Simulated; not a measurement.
Computed results, one entry a study.

The puckered GeSe bilayer (AB) between two gates. The cell holds 8 atoms: 4 Ge and 4 Se. Cell: a = 4.316 Å, b = 3.930 Å, c = 46.271 Å, α = 90.0°, β = 90.0°, γ = 90.0°. Regions: layer 1: puckered GeSe, 4 atoms (2 Ge and 2 Se); layer 2: puckered GeSe, 4 atoms (2 Ge and 2 Se). Vacuum lies along c. The calculation used plane-wave DFT, PBE-D3(BJ), built-in PAW (and 1 further level or step), with cutoff 420 eV, 18×18×1 k-mesh, Fermi-Dirac occupations, smearing width 0.02585 eV, 2 layers, stack puckered GeSe bilayer (AB), gates two, opposite, displacement field 0, PAW set soft 2, distance from the layer to a gate 5 Å in one of its runs. The gap with uncharged gates is 1.15 eV. The electrostatic distance between the gates is 7.96 Å and the geometric distance between the gates is 18.1 Å. The gap at 3.62 V/nm is 1.05 eV. It took 9 runs, 21 min in all on 4 threads of Intel Xeon 6975P-C (Granite Rapids), shared host (the runs of this entry). The gap goes from 1.15 to 1.05 eV at 3.6 V/nm. The layers screen the field: the voltage is that of a vacuum gap 10.1 Å narrower than the real distance. The program's warnings: dispersion switch in reach. Spin-orbit coupling is left out.

[Hosts, paths, dates, database ids (printed as entryN), source tags and the programs' standing remarks are cut or masked in the printed files.]

[Maps of the electrostatic potential energy from the program leave out the sawtooth potential of an applied field or a dipole correction, so their vacuum need not be flat; planar profiles and work functions include it.]
